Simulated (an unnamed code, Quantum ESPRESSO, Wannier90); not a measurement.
# Ballistic channels from Wannier functions: straight Ga chain, spacing 2.75 Å, part 3 of 5

Aim: a Wannier model and the conductance steps that follow from it, for this wire: straight Ga chain, spacing 2.75 Å.

Quantum ESPRESSO 7.5 and Wannier90 3.1.0; plane-wave DFT, LDA, GBRV ultrasoft pseudopotentials; cross-check by the unnamed code with PAW datasets.

So far. Step 2 (Ground state): The run needed 13 iterations to bring the estimated error under 1e-07 Ry.

### Step 6. Localisation, bands and conductance

Level of this step: maximally localised Wannier functions and ballistic conductance; plane-wave DFT, LDA, GBRV ultrasoft pseudopotentials (Wannier90).

After disentangling and localising, transport_mode = bulk builds principal layers from hoppings within dist_cutoff and counts open channels.

Contents of wan.win:

```
num_wann = 4
num_bands = 19
num_iter = 200
num_print_cycles = 20
conv_tol = 1e-8
conv_window = 5
guiding_centres = true
dis_num_iter = 1500
dis_conv_tol = 1e-8
dis_win_min = -13.1608
dis_win_max = 6.8392
dis_froz_max = -0.6608
search_shells = 120
fermi_energy = -2.1608

transport = true
transport_mode = bulk
one_dim_axis = z
dist_cutoff = 19.18
dist_cutoff_mode = one_dim
tran_win_min = -4.0
tran_win_max = 2.0
tran_energy_step = 0.02

bands_plot = true
bands_num_points = 96
begin kpoint_path
G 0.0 0.0 0.0 Z 0.0 0.0 0.5
end kpoint_path

begin projections
Ga:s;p
end projections

begin unit_cell_cart
ang
  8.0000000000 0.0000000000 0.0000000000
  0.0000000000 8.0000000000 0.0000000000
  0.0000000000 0.0000000000 2.7540000000
end unit_cell_cart

begin atoms_frac
  Ga 0.0000000000 0.0000000000 0.0000000000
end atoms_frac

mp_grid = 1 1 14
begin kpoints
  0.0 0.0 0.0000000000
  0.0 0.0 0.0714285714
  0.0 0.0 0.1428571429
  0.0 0.0 0.2142857143
  0.0 0.0 0.2857142857
  0.0 0.0 0.3571428571
  0.0 0.0 0.4285714286
  0.0 0.0 0.5000000000
  0.0 0.0 0.5714285714
  0.0 0.0 0.6428571429
  0.0 0.0 0.7142857143
  0.0 0.0 0.7857142857
  0.0 0.0 0.8571428571
  0.0 0.0 0.9285714286
end kpoints
```

Launch:

```console
$ OMP_NUM_THREADS=1 wannier90.x wan > wan.run.log
```

The log of the run:

```text
[banner, memory and clock lines left out]
+---------------------------------------------------+
             |                                                   |
             |                   WANNIER90                       |
             |                                                   |
             +---------------------------------------------------+
             |                                                   |
             |        Welcome to the Maximally-Localized         |
             |        Generalized Wannier Functions code         |
             |                             |
             |                                                   |
             |                                                   |
             |  Wannier90 Developer Group:                       |
             |    Giovanni Pizzi    (EPFL)                       |
             |    Valerio Vitale    (Cambridge)                  |
             |    David Vanderbilt  (Rutgers University)         |
             |    Nicola Marzari    (EPFL)                       |
             |    Ivo Souza         (Universidad del Pais Vasco) |
             |    Arash A. Mostofi  (Imperial College London)    |
             |    Jonathan R. Yates (University of Oxford)       |
             |                                                   |
             |  For the full list of Wannier90 3.x authors,      |
             |  please check the code documentation and the      |
             |  README on the GitHub page of the code            |
             |                                                   |
             |                                                   |
             |                                                   |
             |  [ref] "Wannier90 as a community code:            |
             |        new features and applications",            |
             |        165902 (2020).                             |
             |            |
             |                                                   |
             |  in any publications arising from the use of      |
             |                                                   |
             |  [ref] "Maximally Localized Generalised Wannier   |
             |         Functions for Composite Energy Bands"     |
             |         N. Marzari and D. Vanderbilt              |
             |         Phys. Rev. B 56 12847 (1997)              |
             |                                                   |
             |  [ref] "Maximally Localized Wannier Functions     |
             |         for Entangled Energy Bands"               |
             |         I. Souza, N. Marzari and D. Vanderbilt    |
             |         Phys. Rev. B 65 035109 (2001)             |
             |                                                   |
             |                                                   |
             | Copyright (c) 1996-2020                           |
             |        The Wannier90 Developer Group and          |
             |        individual contributors                    |
             |                                                   |
             |      Release: 3.1.0        5th March    2020      |
             |                                                   |
             | This program is free software; you can            |
             | redistribute it and/or modify it under the terms  |
             | of the GNU General Public License as published by |
             | the Free Software Foundation; either version 2 of |
             | the License, or (at your option) any later version|
             |                                                   |
             | This program is distributed in the hope that it   |
             | will be useful, but WITHOUT ANY WARRANTY; without |
             | even the implied warranty of MERCHANTABILITY or   |
             | FITNESS FOR A PARTICULAR PURPOSE. See the GNU     |
             | General Public License for more details.          |
             |                                                   |
             | You should have received a copy of the GNU General|
             | Public License along with this program; if not,   |
             | write to the Free Software Foundation, Inc.,      |
             | 675 Mass Ave, Cambridge, MA 02139, USA.           |
             |                                                   |
             +---------------------------------------------------+
[date or host left out]
             +---------------------------------------------------+

 ******************************************************************************
 * -> Using CODATA 2006 constant values                                       *
 *    (                      *
 * -> Using Bohr value from CODATA                                            *
 ******************************************************************************

 Running in serial (with parallel executable)

                                    ------
                                    SYSTEM
                                    ------

                              Lattice Vectors (Ang)
                    a_1     8.000000   0.000000   0.000000
                    a_2     0.000000   8.000000   0.000000
                    a_3     0.000000   0.000000   2.754000

                   Unit Cell Volume:     176.25600  (Ang^3)

                        Reciprocal-Space Vectors (Ang^-1)
                    b_1     0.785398   0.000000   0.000000
                    b_2     0.000000   0.785398   0.000000
                    b_3     0.000000   0.000000   2.281476

 *----------------------------------------------------------------------------*
 |   Site       Fractional Coordinate          Cartesian Coordinate (Ang)     |
 +----------------------------------------------------------------------------+
 | Ga   1   0.00000   0.00000   0.00000   |    0.00000   0.00000   0.00000    |
 *----------------------------------------------------------------------------*
                                ------------
                                K-POINT GRID
                                ------------

             Grid size =  1 x  1 x 14      Total points =   14

 *---------------------------------- MAIN ------------------------------------*
 |  Number of Wannier Functions               :                 4             |
 |  Number of Objective Wannier Functions     :                 4             |
 |  Number of input Bloch states              :                19             |
 |  Output verbosity (1=low, 5=high)          :                 1             |
[...]
Delta: O_D= -0.1668971E-02 O_OD= -0.3040717E-02 O_TOT= -0.4709688E-02 <-- DLTA
 Cycle:     40
  WF centre and spread    1  (  0.084122, -0.000283, -0.000062 )     3.16478862
  WF centre and spread    2  (  0.001137, -0.000061,  1.376919 )     2.86074241
  WF centre and spread    3  ( -0.069262, -0.000007, -0.000004 )     2.48807426
  WF centre and spread    4  (  0.000000,  0.000433,  0.000000 )     2.48765662
  Sum of centres and spreads (  0.015997,  0.000082,  1.376854 )    11.00126192

     40    -0.168E-02     0.1670725000       11.0012619214       0.15  <-- CONV
        O_D=      0.0020437 O_OD=      2.3158622 O_TOT=     11.0012619 <-- SPRD
 Delta: O_D= -0.4899936E-03 O_OD= -0.1189593E-02 O_TOT= -0.1679587E-02 <-- DLTA
 Cycle:     60
[...]
Sum of centres and spreads (  0.007489,  0.000155,  1.376987 )    10.98942158

     60    -0.460E-04     0.1754618937       10.9894215855       0.16  <-- CONV
        O_D=      0.0006389 O_OD=      2.3054266 O_TOT=     10.9894216 <-- SPRD
 Delta: O_D= -0.2037700E-04 O_OD= -0.2557565E-04 O_TOT= -0.4595265E-04 <-- DLTA
 Cycle:     80
[...]
Sum of centres and spreads (  0.005178,  0.000173,  1.377003 )    10.98756434

     80    -0.156E-04     0.3503768046       10.9875643366       0.17  <-- CONV
        O_D=      0.0003937 O_OD=      2.3038147 O_TOT=     10.9875643 <-- SPRD
 Delta: O_D= -0.1380181E-04 O_OD= -0.1824072E-05 O_TOT= -0.1562588E-04 <-- DLTA
 Cycle:    100
[...]
Sum of centres and spreads (  0.006277,  0.000175,  1.377000 )    10.98734158

    100    -0.524E-05     0.1977188894       10.9873415822       0.17  <-- CONV
        O_D=      0.0003893 O_OD=      2.3035963 O_TOT=     10.9873416 <-- SPRD
 Delta: O_D= -0.4964318E-05 O_OD= -0.2741697E-06 O_TOT= -0.5238488E-05 <-- DLTA

 Writing checkpoint file wan.chk... done

 Cycle:    120
[...]
Sum of centres and spreads (  0.002349,  0.000209,  1.376997 )    10.99484125

    120    -0.686E-03     0.3449568654       10.9948412562       0.18  <-- CONV
        O_D=      0.0005701 O_OD=      2.3109151 O_TOT=     10.9948413 <-- SPRD
 Delta: O_D= -0.2377100E-03 O_OD= -0.4479079E-03 O_TOT= -0.6856178E-03 <-- DLTA
 Cycle:    140
[...]
Sum of centres and spreads (  0.008021,  0.000277,  1.376998 )    10.98791658

    140    -0.214E-03     0.0999077646       10.9879165786       0.19  <-- CONV
        O_D=      0.0002415 O_OD=      2.3043191 O_TOT=     10.9879166 <-- SPRD
 Delta: O_D=  0.1396871E-03 O_OD= -0.3537365E-03 O_TOT= -0.2140495E-03 <-- DLTA
 Cycle:    160
[...]
Sum of centres and spreads (  0.255526,  0.000302,  1.377000 )    11.30720781

    160     0.934E-01     9.9367925519       11.3072078128       0.19  <-- CONV
        O_D=      0.2863982 O_OD=      2.3374536 O_TOT=     11.3072078 <-- SPRD
 Delta: O_D=  0.8920238E-01 O_OD=  0.4172977E-02 O_TOT=  0.9337535E-01 <-- DLTA
 Cycle:    180
[...]
Sum of centres and spreads ( -0.000672,  0.000398,  1.376999 )    10.99045726

    180    -0.311E-03     0.1050007744       10.9904572621       0.20  <-- CONV
        O_D=      0.0003069 O_OD=      2.3067944 O_TOT=     10.9904573 <-- SPRD
 Delta: O_D=  0.2099958E-03 O_OD= -0.5208967E-03 O_TOT= -0.3109009E-03 <-- DLTA
 Cycle:    200
  WF centre and spread    1  (  0.017834, -0.000939,  0.000003 )     3.28855184
  WF centre and spread    2  (  0.000759, -0.000129,  1.376996 )     2.72329292
  WF centre and spread    3  ( -0.012840, -0.000006,  0.000000 )     2.48772206
  WF centre and spread    4  (  0.000000,  0.001537,  0.000000 )     2.48765605
  Sum of centres and spreads (  0.005752,  0.000463,  1.376999 )    10.98722286

    200    -0.620E-04     0.0818957679       10.9872228639       0.20  <-- CONV
        O_D=      0.0001228 O_OD=      2.3037440 O_TOT=     10.9872229 <-- SPRD
 Delta: O_D=  0.3713141E-04 O_OD= -0.9917119E-04 O_TOT= -0.6203978E-04 <-- DLTA

 Writing checkpoint file wan.chk... done

 Final State
  WF centre and spread    1  (  0.017834, -0.000939,  0.000003 )     3.28855184
  WF centre and spread    2  (  0.000759, -0.000129,  1.376996 )     2.72329292
  WF centre and spread    3  ( -0.012840, -0.000006,  0.000000 )     2.48772206
  WF centre and spread    4  (  0.000000,  0.001537,  0.000000 )     2.48765605
  Sum of centres and spreads (  0.005752,  0.000463,  1.376999 )    10.98722286

         Spreads (Ang^2)       Omega I      =     8.683356014
        ================       Omega D      =     0.000122819
                               Omega OD     =     2.303744031
    Final Spread (Ang^2)       Omega Total  =    10.987222864

 Writing checkpoint file wan.chk... done

 *---------------------------------------------------------------------------*
 |                               PLOTTING                                    |
 *---------------------------------------------------------------------------*

 Translated centres
    translation centre in fractional coordinate:  0.000000  0.000000  0.000000
  WF centre     1  (  0.017834, -0.000939,  0.000003 )
  WF centre     2  (  0.000759, -0.000129,  1.376996 )
  WF centre     3  ( -0.012840, -0.000006,  0.000000 )
  WF centre     4  (  0.000000,  0.001537,  0.000000 )

 Calculating interpolated band-structure

 *---------------------------------------------------------------------------*
 |                              TRANSPORT                                    |
 *---------------------------------------------------------------------------*

 Calculation of Quantum Conductance and DoS: bulk mode

 Maximum imaginary part of the real-space Hamiltonian:     0.043693

     Maximum real part of the real-space Hamiltonian at each lattice point
            Lattice point R           Max |H_ij(R)|
                  -8                     0.000000
                  -7                     0.003076
                  -6                     0.006376
                  -5                     0.041300
                  -4                     0.047238
                  -3                     0.183329
                  -2                     0.297407
                  -1                     3.127420
                   0                     3.485081
                   1                     3.127420
                   2                     0.297407
                   3                     0.183329
                   4                     0.047238
                   5                     0.041300
                   6                     0.006376
                   7                     0.003076
                   8                     0.000000

 Number of unit cells inside the principal layer:     7
 Number of Wannier Functions inside the principal layer:    28

 Calculating quantum conductance and density of states... done

 All done: wannier90 exiting
[key lines of the parts left out:]
|  Fermi energy (eV)                         :            -2.161             |
```

Hardware: 1 MPI rank of Intel Xeon Platinum 8488C (Sapphire Rapids), shared host.

This step gave:

```
lead channels at the Fermi level, one spin                                        : 3.000
total spread                                                                      : 10.99 Å²
gauge-invariant spread                                                            : 8.683 Å²
largest misfit to plane-wave levels between mesh points, inside the frozen window : 0.02785 eV
```

Per spin. The quantum conductance of the perfect wire, open channels by energy, zero at the Fermi level:

| energy (eV) | quantum conductance of the perfect wire, open channels |
| --- | --- |
| -4.000 | 1 |
| -3.800 | 1 |
| -3.600 | 1 |
| -3.400 | 1 |
| -3.200 | 1 |
| -3.000 | 1 |
| -2.800 | 1 |
| -2.600 | 2.8e-5 |
| -2.400 | 1.9e-7 |
| -2.200 | 5.0e-8 |
| -2.000 | 3.2e-8 |
| -1.800 | 3.8e-8 |
| -1.600 | 9.1e-8 |
| -1.400 | 9.1e-7 |
| -1.200 | 1.000 |
| -1.020 | 1 |
| -0.800 | 1 |
| -0.600 | 1 |
| -0.400 | 1 |
| -0.200 | 1 |
| 0.000 | 3.00 |
| 0.200 | 3 |
| 0.400 | 3 |
| 0.600 | 3 |
| 0.800 | 3 |
| 1.000 | 3 |
| 1.200 | 3 |
| 1.400 | 3 |
| 1.600 | 3 |
| 1.800 | 3 |
| 2.000 | 3 |

Wannier functions:

| no. | x (Å) | y (Å) | z (Å) | spread (Å²) |
| --- | --- | --- | --- | --- |
| 1 | 0.01783 | -9.39e-4 | 3.00e-6 | 3.289 |
| 2 | 7.59e-4 | -1.29e-4 | 1.377 | 2.723 |
| 3 | -0.01284 | -6.00e-6 | 0 | 2.488 |
| 4 | 0 | 0.001537 | 0 | 2.488 |

Electronic bands along the path, in eV, zero at the Fermi level; # counts the bands kept:

| point | #1 | #2 | #3 | #4 |
| --- | --- | --- | --- | --- |
| Γ | -6.99 | -0.13 | -0.13 | 3.90 |
| halfway | -5.79 | 1.11 | 1.11 | 4.53 |
| Z | -2.64 | -1.28 | 3.63 | 3.63 |

The electronic bands as a text plot (rows in eV, shown from -7.0 to 2.1 only):

```
    1.9 |                                   ****
    1.5 |                               ****    **
    1.2 |                          *****          *
    0.8 |                     *****                **
    0.4 |              *******                       **
    0.0 |**************                                **
   -0.4 |                                                **
   -0.7 |                                                  **
   -1.1 |                                                    ****
   -1.5 |
   -1.9 |
   -2.3 |
   -2.6 |                                                     ***
   -3.0 |                                                  ***
   -3.4 |                                               ***
   -3.8 |                                            ***
   -4.2 |                                          **
   -4.5 |                                      ****
   -4.9 |                                   ***
   -5.3 |                               ****
   -5.7 |                           ****
   -6.0 |                      *****
   -6.4 |                ******
   -6.8 |****************
         Γ                                                      Z
```

Bands and channels are those of the Wannier model: bands that were not projected, and all outside the frozen window, are missing or only approximate.

### Step 7. Neighbour list from wannier90 -pp, with dis_froz_max − E_F = 0.0

A sensitivity test on the input.

wan_w.win is the input of step 6 with these lines changed:

```diff
@@ -11,3 +11,3 @@
 dis_win_max = 6.8392
-dis_froz_max = -0.6608
+dis_froz_max = -2.1608
 search_shells = 120
```

Launch:

```console
$ OMP_NUM_THREADS=1 wannier90.x -pp wan_w > wan_w.pp.log
```

### Step 8. Overlaps and projections

The same post-processing, on the changed run.

Contents of wan_w.p2w.in:

```
&inputpp
  prefix = 'nscf'
  outdir = './out'
  seedname = 'wan_w'
  write_mmn = .true.
  write_amn = .true.
  write_unk = .false.
/
```

Launch:

```console
$ OMP_NUM_THREADS=1 mpirun -n 2 pw2wannier90.x -in wan_w.p2w.in > wan_w.p2w.out
```

(Part 3 of 5 ends here.)

[Logs are printed without paths, hosts, clocks, repeated set-up lines and the standing remarks that a program may print on its own settings, such as how far it seeks lower states.]

[Hosts, paths, dates, database ids (printed as entryN), source tags and the programs' standing remarks are cut or masked in the printed files.]

[Maps of the electrostatic potential energy from the unnamed code leave out the sawtooth potential of an applied field or a dipole correction, so their vacuum need not be flat; planar profiles and work functions include it.]
